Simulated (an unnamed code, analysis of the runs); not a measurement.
# Scatterers in a linear B chain, part 5 of 5

Which defect blocks the current most, and in which spin?

unnamed code; DFT PBE, plane waves, PAW; relaxation of a chain's period (the session's first sound run).

So far, transmission at the energy nearest the Fermi level, one spin: step 7 (transmission between the leads, 16 atoms, defect one B replaced by N) 1.50; step 10 (transmission, 17 atoms, defect C set into the chain) 1.56.

### 11. Conductance and thermopower from T(E), 17 atoms

This step: Landauer integrals over the computed T(E), interpolated linearly between its energies (analysis of the runs above).

Numbers from this step:

| Quantity | Value |
| --- | --- |
| conductance at 300 K, interpolated from T(E) | 1.554 G₀ |
| thermopower at 300 K | -0.1647 μV/K |
| Lorenz number over L0 | 0.9954 |

T(E) held rigid; rough near sharp steps of T(E). Conductance at 300 K against shift of the leads' level:

shift of the leads' level (eV), log10 conductance at 300 K (G₀) and a bar from the least value:
```
    -1.00       -2.1 
    -0.85       -0.6 ####################
    -0.75       -0.3 ########################
    -0.60       -0.1 ###########################
    -0.50        0.0 ############################
    -0.35        0.1 #############################
    -0.25        0.2 ##############################
    -0.10        0.2 ##############################
     0.00        0.2 ##############################
     0.15        0.2 ##############################
     0.25        0.2 ##############################
     0.40        0.2 ##############################
     0.50        0.2 ##############################
     0.65        0.2 ##############################
     0.75        0.2 ##############################
     0.90        0.2 ##############################
     1.00        0.2 ##############################
     1.15        0.2 ##############################
     1.25        0.2 ##############################
     1.40        0.2 ##############################
     1.50        0.2 ##############################
     1.65        0.2 ##############################
```

T(E) held rigid; rough near sharp steps of T(E). Table of thermopower at 300 K by shift of the leads' level:

shift of the leads' level (eV), thermopower at 300 K (μV/K) and a bar from the least value:
```
    -1.00       -359 
    -0.95       -219 ############
    -0.85        -75 ########################
    -0.80        -51 ##########################
    -0.70        -31 ###########################
    -0.65        -25 ############################
    -0.55        -17 #############################
    -0.50        -14 #############################
    -0.45        -11 #############################
    -0.35         -7 #############################
    -0.30         -5 #############################
    -0.20         -3 ##############################
    -0.15         -2 ##############################
    -0.05         -1 ##############################
     0.00          0 ##############################
     0.05          0 ##############################
     0.15          1 ##############################
     0.20          1 ##############################
     0.30          1 ##############################
     0.35          1 ##############################
     0.45          1 ##############################
     0.50          1 ##############################
     0.60          0 ##############################
     0.65          0 ##############################
     0.70          0 ##############################
     0.80          0 ##############################
     0.85          0 ##############################
     0.95          0 ##############################
     1.00          0 ##############################
     1.10          0 ##############################
     1.15          0 ##############################
     1.20          0 ##############################
     1.30          0 ##############################
     1.35          0 ##############################
     1.45          0 ##############################
     1.50          0 ##############################
     1.60         -1 ##############################
     1.65         -1 ##############################
```

The two levels move by half the bias each and T(E) is held rigid. Current from the zero-bias T(E) against bias:

```csv
bias (V),current from the zero-bias T(E) (μA)
0.000,0
0.100,12.0
0.200,24.0
0.300,36.0
0.400,47.8
0.500,59.5
0.600,70.9
0.700,82.2
0.800,93.2
0.900,104
1.000,114
1.100,124
1.200,133
1.300,142
1.400,151
1.500,159
1.600,166
1.700,173
1.800,179
1.900,185
2.000,191
```

The thermopower is -0.165 μV/K. The Lorenz ratio is 1.00, where the Wiedemann-Franz law gives 1. Moving the level by up to 0.1 eV either way gives -1.2 to 0.50 μV/K.

### 12. What came out

| Quantity | Value |
| --- | --- |
| conductance of the perfect wire | 2.00 G₀ |
| conductance, one B replaced by N | 1.50 G₀ |
| thermopower, one B replaced by N | 1.01 μV/K |
| conductance, C set into the chain | 1.55 G₀ |
| thermopower, C set into the chain | -0.165 μV/K |

The lowest conductance comes with one B replaced by N (1.50 G₀) and the highest with C set into the chain (1.55 G₀). With one B replaced by N, 75 % of the conductance of that run's own lead (2.00 G₀) is left. With C set into the chain, 78 % of the conductance of that run's own lead (2.00 G₀) is left. The transmission with one B replaced by W was not obtained (refused). Transport is coherent and elastic here: the atoms are frozen, so scattering by vibrations plays no part. The free region is short: held atoms still bear up to 1.0 eV/Å after a relaxation, and in that cell it isn't centred on the defect. Spin-orbit coupling is left out, which matters for the bands of heavy atoms. No search over magnetic orders was made; another may lie lower. The lead's cell of one atom keeps the chain straight and evenly spaced; a zigzag or dimerised form may lie lower.

Wall times in the study that this comes from, which may hold more runs than are used here (unnamed code), all on 4 threads of Intel Xeon Platinum 8488C (Sapphire Rapids), shared host:

| run | level | formula | atoms | k-mesh | cutoff | wall time |
| --- | --- | --- | --- | --- | --- | --- |
| cell relaxation | PBE, spin-polarised | B | 1 | 1×1×52 | 420 eV | 2 s |
| SCF and transmission | PBE | B | 1 | 1×1×52 | 420 eV | 3 s |
| relaxation of atoms | PBE, spin-polarised | B15W | 16 | 1×1×3 | 420 eV | 29 s |
| SCF, transmission and DOS (ended with an error) | PBE | B15W | 16 | 1×1×5 | – | 0.04 s |
| relaxation of atoms | PBE | B15N | 16 | 1×1×3 | 420 eV | 9.8 s |
| SCF, transmission and DOS | PBE | B15N | 16 | 1×1×5 | 420 eV | 14 s |
| relaxation of atoms | PBE | B16C | 17 | 1×1×3 | 420 eV | 11 s |
| SCF, transmission and DOS | PBE | B16C | 17 | 1×1×5 | 420 eV | 14 s |

[Logs are printed without paths, hosts, clocks, repeated set-up lines and the standing remarks that a program may print on its own settings, such as how far it seeks lower states.]

[Hosts, paths, dates, database ids (printed as entryN), source tags and the programs' standing remarks are cut or masked in the printed files.]
